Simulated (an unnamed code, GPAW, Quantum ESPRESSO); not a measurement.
# Zr3Ti5H8 (Ti on 62 % of the Zr sites, one arrangement): spectral function in the small cell's zone, part 3 of 7

Wanted: the spectral function A(k,E) of Zr3Ti5H8 (Ti on 62 % of the Zr sites, one arrangement) along the parent's path.

unnamed code, Quantum ESPRESSO 7.5 and GPAW 26.7.0; DFT, PBEsol, plane-wave PAW, default files, scalar-relativistic (the session's first sound run).

So far. Step 3 (Unfolding onto the small cell): The largest force component on a free atom is 0.008 eV/Å, so the atoms are at rest for these settings too. At the Fermi level the DOS is 8.95 states/eV a cell, and on the broadened curves Ti 3d holds 64 % of the total there.

The structure was built from a prototype and need not be the compound's stable phase.

### 4. Quantum ESPRESSO: self-consistent run

This step: DFT, PBEsol, plane waves, ultrasoft GBRV pseudopotentials, scalar-relativistic (Quantum ESPRESSO 7.5).

The main run's cell is run in Quantum ESPRESSO, with other potentials, to see which digits hang on the program.

Contents of scf.in:

```
&control
  calculation = 'scf'
  prefix = 'pes'
  outdir = './tmp'
  pseudo_dir = './pp'
  tprnfor = .true.
  tstress = .true.
/
&system
  ibrav = 0
  nat = 16
  ntyp = 3
  ecutwfc = 40.0
  ecutrho = 200.0
  occupations = 'smearing'
  nbnd = 70
  smearing = 'fd'
  degauss = 0.00367
/
&electrons
  conv_thr = 9.6e-08
  mixing_beta = 0.5
  electron_maxstep = 120
/
ATOMIC_SPECIES
Ti 47.8670 ti_pbesol_v1.4.uspp.F.UPF
Zr 91.2240 zr_pbesol_v1.uspp.F.UPF
H 1.0080 h_pbesol_v1.4.uspp.F.UPF
CELL_PARAMETERS angstrom
 6.116459842 0.000000000 0.000000000
 0.000000000 6.116459842 0.000000000
 -3.058229921 -3.058229921 4.710587800
ATOMIC_POSITIONS crystal
Ti 0.500000000 0.250000000 0.500000000
Ti 0.500000000 0.750000000 0.500000000
Ti 0.000000000 0.250000000 0.500000000
Zr 0.000000000 0.750000000 0.500000000
Ti 0.000000000 0.250000000 0.000000000
Ti 0.000000000 0.750000000 0.000000000
Zr 0.500000000 0.250000000 0.000000000
Zr 0.500000000 0.750000000 0.000000000
H 0.125069439 0.125143075 0.250286150
H 0.133171750 0.619601502 0.239203004
H 0.637121674 0.137167926 0.274335853
H 0.616685379 0.631426208 0.262852416
H 0.362878326 0.362832074 0.725664147
H 0.383314621 0.868573792 0.737147584
H 0.874930561 0.374856925 0.749713850
H 0.866828250 0.880398498 0.760796996
K_POINTS automatic
6 6 6 0 0 0
```

Started as:

```console
> OMP_NUM_THREADS=1 mpirun -n 4 pw.x -nk 4 -in scf.in > scf.out
```

Output:

```text
Program PWSCF v.7.5 starts

     This program is part of the open-source Quantum ESPRESSO suite
     for quantum simulation of materials; please cite
         "P. Giannozzi et al., J. Phys.:Condens. Matter 21 395502 (2009);
         "P. Giannozzi et al., J. Phys.:Condens. Matter 29 465901 (2017);
         "P. Giannozzi et al., J. Chem. Phys. 152 154105 (2020);
          URL
     in publications or presentations arising from this work. More details at

     Parallel version (MPI & OpenMP), running on       4 processor cores
     Number of MPI processes:                 4
     Threads/MPI process:                     1

     MPI processes distributed on     1 nodes
     202938 MiB available memory on the printing compute node when the environment starts

     Current dimensions of program PWSCF are:
     Max number of different atomic species (ntypx) = 10
     Max number of k-points (npk) =  40000
     Max angular momentum in pseudopotentials (lmaxx) =  4
     Message from routine setup:
     using ibrav=0 with symmetry is DISCOURAGED, use correct ibrav instead

     K-points division:     npool     =       4
     Subspace diagonalization in iterative solution of the eigenvalue problem:
     a serial algorithm will be used

     G-vector sticks info
     --------------------
     sticks:   dense  smooth     PW     G-vecs:    dense   smooth      PW
     Sum        2121    1701    497                56765    40647    6427

     Using Slab Decomposition

     bravais-lattice index     =            0
     lattice parameter (alat)  =      11.5584  a.u.
     unit-cell volume          =    1189.2467 (a.u.)^3
     number of atoms/cell      =           16
     number of atomic types    =            3
     number of electrons       =       104.00
     number of Kohn-Sham states=           70
     kinetic-energy cutoff     =      40.0000  Ry
     charge density cutoff     =     200.0000  Ry
     scf convergence threshold =      9.6E-08
     mixing beta               =       0.5000
     number of iterations used =            8  plain     mixing
     Exchange-correlation= SLA  PW   PSX  PSC
                           (   1   4  10   8   0   0   0)

     celldm(1)=  11.558434  celldm(2)=   0.000000  celldm(3)=   0.000000
     celldm(4)=   0.000000  celldm(5)=   0.000000  celldm(6)=   0.000000

     crystal axes: (cart. coord. in units of alat)
               a(1) = (   1.000000   0.000000   0.000000 )
               a(2) = (   0.000000   1.000000   0.000000 )
               a(3) = (  -0.500000  -0.500000   0.770149 )

     reciprocal axes: (cart. coord. in units 2 pi/alat)
               b(1) = (  1.000000 -0.000000  0.649225 )
               b(2) = ( -0.000000  1.000000  0.649225 )
               b(3) = (  0.000000  0.000000  1.298449 )

     PseudoPot. # 1 for Ti read from file:
     ./pp/ti_pbesol_v1.4.uspp.F.UPF
     Pseudo is Ultrasoft + core correction, Zval = 12.0
     Generated by new atomic code, or converted to UPF format
     Using radial grid of  851 points,  6 beta functions with:
                l(1) =   0
                l(2) =   0
                l(3) =   1
                l(4) =   1
                l(5) =   2
                l(6) =   2
     Q(r) pseudized with  6 coefficients,  rinner =    1.000   1.000   1.000
                                                       1.000   1.000

     PseudoPot. # 2 for Zr read from file:
     ./pp/zr_pbesol_v1.uspp.F.UPF
     Pseudo is Ultrasoft + core correction, Zval = 12.0
     Generated by new atomic code, or converted to UPF format
     Using radial grid of  887 points,  6 beta functions with:
                l(1) =   0
                l(2) =   0
                l(3) =   1
                l(4) =   1
                l(5) =   2
                l(6) =   2
     Q(r) pseudized with  6 coefficients,  rinner =    1.200   1.200   1.200
                                                       1.200   1.200

     PseudoPot. # 3 for H  read from file:
     ./pp/h_pbesol_v1.4.uspp.F.UPF
     Pseudo is Ultrasoft, Zval =  1.0
     Generated by new atomic code, or converted to UPF format
     Using radial grid of  615 points,  2 beta functions with:
                l(1) =   0
                l(2) =   0
     Q(r) pseudized with  8 coefficients,  rinner =    0.700

     atomic species   valence    mass     pseudopotential
     Ti               12.00    47.86700     Ti( 1.00)
     Zr               12.00    91.22400     Zr( 1.00)
     H                 1.00     1.00800     H ( 1.00)

      4 Sym. Ops., with inversion, found ( 2 have fractional translation)

   Cartesian axes

     site n.     atom                  positions (alat units)
         1        Ti     tau(   1) = (   0.2500000   0.0000000   0.3850747  )
         2        Ti     tau(   2) = (   0.2500000   0.5000000   0.3850747  )
         3        Ti     tau(   3) = (  -0.2500000   0.0000000   0.3850747  )
         4        Zr     tau(   4) = (  -0.2500000   0.5000000   0.3850747  )
         5        Ti     tau(   5) = (   0.0000000   0.2500000   0.0000000  )
         6        Ti     tau(   6) = (   0.0000000   0.7500000   0.0000000  )
         7        Zr     tau(   7) = (   0.5000000   0.2500000   0.0000000  )
         8        Zr     tau(   8) = (   0.5000000   0.7500000   0.0000000  )
         9        H      tau(   9) = (  -0.0000736   0.0000000   0.1927577  )
        10        H      tau(  10) = (   0.0135702   0.5000000   0.1842220  )
        11        H      tau(  11) = (   0.4999537  -0.0000000   0.2112796  )
        12        H      tau(  12) = (   0.4852592   0.5000000   0.2024356  )
        13        H      tau(  13) = (   0.0000463   0.0000000   0.5588698  )
        14        H      tau(  14) = (   0.0147408   0.5000000   0.5677138  )
        15        H      tau(  15) = (   0.5000736   0.0000000   0.5773917  )
        16        H      tau(  16) = (   0.4864298   0.5000000   0.5859273  )

     number of k points=    68  Fermi-Dirac smearing, width (Ry)=  0.0037
                       cart. coord. in units 2pi/alat
        k(    1) = (   0.0000000   0.0000000   0.0000000), wk =   0.0092593
        k(    2) = (   0.0000000   0.0000000   0.2164082), wk =   0.0185185
        k(    3) = (   0.0000000   0.0000000   0.4328165), wk =   0.0185185
        k(    4) = (   0.0000000   0.0000000  -0.6492247), wk =   0.0092593
        k(    5) = (   0.0000000   0.1666667   0.1082041), wk =   0.0370370
        k(    6) = (   0.0000000   0.1666667   0.3246123), wk =   0.0370370
        k(    7) = (   0.0000000   0.1666667   0.5410206), wk =   0.0370370
        k(    8) = (   0.0000000   0.3333333   0.2164082), wk =   0.0370370
[...]
k = 0.1667-0.5000-0.2164 (  5079 PWs)   bands (ev):

[...]
k = 0.1667-0.5000-0.0000 (  5080 PWs)   bands (ev):

[...]
k = 0.3333 0.3333 0.4328 (  5087 PWs)   bands (ev):

[...]
k = 0.3333 0.3333 0.6492 (  5076 PWs)   bands (ev):

[...]
k = 0.3333 0.3333-0.2164 (  5073 PWs)   bands (ev):

[...]
k = 0.3333 0.3333-0.0000 (  5044 PWs)   bands (ev):

[...]
k = 0.3333-0.5000-0.1082 (  5077 PWs)   bands (ev):

[...]
k = 0.3333-0.5000 0.3246 (  5078 PWs)   bands (ev):

[...]
k =-0.5000-0.5000-0.6492 (  5088 PWs)   bands (ev):

[...]
k =-0.5000-0.5000-0.4328 (  5096 PWs)   bands (ev):

[...]
k = 0.1667 0.0000-0.1082 (  5080 PWs)   bands (ev):

[...]
k =-0.1667 0.0000-0.1082 (  5080 PWs)   bands (ev):

[...]
k = 0.1667 0.0000-0.3246 (  5092 PWs)   bands (ev):

[...]
k =-0.1667 0.0000-0.3246 (  5092 PWs)   bands (ev):

[...]
k = 0.1667 0.0000-0.5410 (  5096 PWs)   bands (ev):

[...]
k =-0.1667 0.0000-0.5410 (  5096 PWs)   bands (ev):

[...]
k = 0.3333 0.0000-0.2164 (  5087 PWs)   bands (ev):

[...]
k =-0.3333 0.0000-0.2164 (  5087 PWs)   bands (ev):

[...]
k = 0.3333 0.0000-0.4328 (  5088 PWs)   bands (ev):

[...]
k =-0.3333 0.0000-0.4328 (  5088 PWs)   bands (ev):

[...]
k = 0.3333 0.0000-0.6492 (  5094 PWs)   bands (ev):

[...]
k = 0.3333 0.0000-0.0000 (  5047 PWs)   bands (ev):

[...]
k =-0.5000 0.0000 0.3246 (  5076 PWs)   bands (ev):

[...]
k = 0.5000 0.0000 0.3246 (  5076 PWs)   bands (ev):

[...]
k =-0.5000 0.0000 0.1082 (  5077 PWs)   bands (ev):

[...]
k = 0.5000 0.0000 0.1082 (  5077 PWs)   bands (ev):

[...]
k = 0.1667 0.1667-0.2164 (  5077 PWs)   bands (ev):

[...]
k = 0.1667 0.1667-0.4328 (  5085 PWs)   bands (ev):

[...]
k = 0.3333 0.1667-0.3246 (  5085 PWs)   bands (ev):

[...]
k =-0.3333-0.1667-0.3246 (  5085 PWs)   bands (ev):

[...]
k =-0.1667-0.3333 0.3246 (  5085 PWs)   bands (ev):

[...]
k = 0.3333 0.1667-0.5410 (  5085 PWs)   bands (ev):

[...]
k =-0.3333-0.1667-0.5410 (  5085 PWs)   bands (ev):

[...]
k =-0.1667-0.3333 0.5410 (  5085 PWs)   bands (ev):

[...]
k = 0.3333 0.1667 0.1082 (  5064 PWs)   bands (ev):

[...]
k =-0.3333-0.1667 0.1082 (  5064 PWs)   bands (ev):

[...]
k =-0.1667-0.3333-0.1082 (  5064 PWs)   bands (ev):

[...]
k =-0.5000 0.1667 0.2164 (  5079 PWs)   bands (ev):

[...]
k = 0.5000-0.1667 0.2164 (  5079 PWs)   bands (ev):

[...]
k =-0.1667 0.5000-0.2164 (  5079 PWs)   bands (ev):

[...]
k =-0.5000 0.1667 0.0000 (  5080 PWs)   bands (ev):

[...]
k = 0.3333 0.3333-0.4328 (  5087 PWs)   bands (ev):

[...]
k = 0.3333 0.3333 0.2164 (  5073 PWs)   bands (ev):

[...]
k =-0.5000 0.3333 0.1082 (  5077 PWs)   bands (ev):

[...]
14.2703  14.3398  14.4865  14.6080  14.6386  14.8804

          k = 0.5000-0.3333 0.1082 (  5077 PWs)   bands (ev):

[...]
14.1783  14.2956  14.4589  14.5323  14.7468  14.9925

          k =-0.3333 0.5000-0.1082 (  5077 PWs)   bands (ev):

[...]
14.3250  14.3520  14.4876  14.5704  14.7460  15.0575

          k =-0.5000 0.3333-0.3246 (  5078 PWs)   bands (ev):

[...]
14.1731  14.2122  14.3401  14.8113  14.8329  15.1855

          k = 0.5000-0.3333-0.3246 (  5078 PWs)   bands (ev):

   -44.3874 -44.3694 -44.3678 -44.3282 -44.2774 -36.0489 -35.9822 -35.9626
   -20.8949 -20.8365 -20.7837 -20.7832 -20.7578 -20.7426 -20.7196 -20.7104
   -20.6997 -20.6716 -20.6547 -20.6488 -20.6441 -20.5998 -20.5723 -14.6399
   -14.3434 -14.2386 -14.2214 -14.0864 -14.0394 -14.0380 -13.9105 -13.8716
     5.2734   5.2747   5.7820   6.2824   6.5139   7.0245   7.2233   7.3330
    10.5317  10.8168  10.8900  11.0204  11.1042  11.1074  11.2493  11.2937
    11.4625  11.7628  11.8911  12.0529  12.7156  12.7384  12.9718  13.0163
    13.2602  13.4082  13.5873  13.6170  13.8191  13.8290  13.9830  14.1138
    14.2418  14.4714  14.4942  14.6591  14.9642  14.9690

     the Fermi energy is    12.4052 ev

!    total energy              =    -902.79524182 Ry
     estimated scf accuracy    <       0.00000002 Ry
     smearing contrib. (-TS)   =      -0.00552707 Ry
     internal energy E=F+TS    =    -902.78971475 Ry

     The total energy is F=E-TS. E is the sum of the following terms:
     one-electron contribution =    -276.11049992 Ry
     hartree contribution      =     172.12071383 Ry
     xc contribution           =    -148.26209891 Ry
     ewald contribution        =    -650.53782975 Ry

     convergence has been achieved in  15 iterations

     negative rho (up, down):  1.897E-01 0.000E+00

     Forces acting on atoms (cartesian axes, Ry/au):

     atom    1 type  1   force =     0.00000000    0.00000000    0.00000000
     atom    2 type  1   force =     0.00000000    0.00000000   -0.00000000
     atom    3 type  1   force =     0.00000000    0.00000000    0.00000000
     atom    4 type  2   force =     0.00000000    0.00000000    0.00000000
     atom    5 type  1   force =     0.00000000    0.00000000    0.00000000
     atom    6 type  1   force =     0.00000000    0.00000000   -0.00000000
     atom    7 type  2   force =     0.00000000    0.00000000    0.00000000
     atom    8 type  2   force =     0.00000000    0.00000000    0.00000000
     atom    9 type  3   force =    -0.00003542    0.00000000    0.00000900
     atom   10 type  3   force =     0.00021913    0.00000000   -0.00016149
     atom   11 type  3   force =     0.00000418    0.00000000   -0.00039038
     atom   12 type  3   force =     0.00043282    0.00000000   -0.00034095
     atom   13 type  3   force =    -0.00000418    0.00000000    0.00039038
     atom   14 type  3   force =    -0.00043282    0.00000000    0.00034095
     atom   15 type  3   force =     0.00003542    0.00000000   -0.00000900
     atom   16 type  3   force =    -0.00021913    0.00000000    0.00016149

     Total force =     0.001031     Total SCF correction =     0.000032

     Computing stress (Cartesian axis) and pressure

     negative rho (up, down):  1.897E-01 0.000E+00
          total   stress  (Ry/bohr**3)                   (kbar)     P=      -14.82
  -0.00016597   0.00000000   0.00000218          -24.41        0.00        0.32
   0.00000000  -0.00009502  -0.00000000            0.00      -13.98       -0.00
   0.00000218   0.00000000  -0.00004128            0.32        0.00       -6.07

     XML data file, charge density, pseudopotentials, collected wavefunctions

     Called by init_run:

     Called by electrons:

     Called by c_bands:

     Called by *egterg:

     Called by h_psi:

     General routines

     Parallel routines

=------------------------------------------------------------------------------=
   JOB DONE.
=------------------------------------------------------------------------------=
```

This step gave:

```yaml
free_energy: -12283.1550 eV
fermi_energy: 12.41 eV
pressure: -1.482 GPa
```

The run ends at a pressure of -1.48 GPa, with forces up to 0.014 eV/Å.

[end of part 3 of 7]

[Logs are printed without paths, hosts, clocks, repeated set-up lines and the standing remarks that a program may print on its own settings, such as how far it seeks lower states.]

[Hosts, paths, dates, database ids (printed as entryN), source tags and the programs' standing remarks are cut or masked in the printed files.]

[Maps of the electrostatic potential energy from the unnamed code leave out the sawtooth potential of an applied field or a dipole correction, so their vacuum need not be flat; work functions include it.]
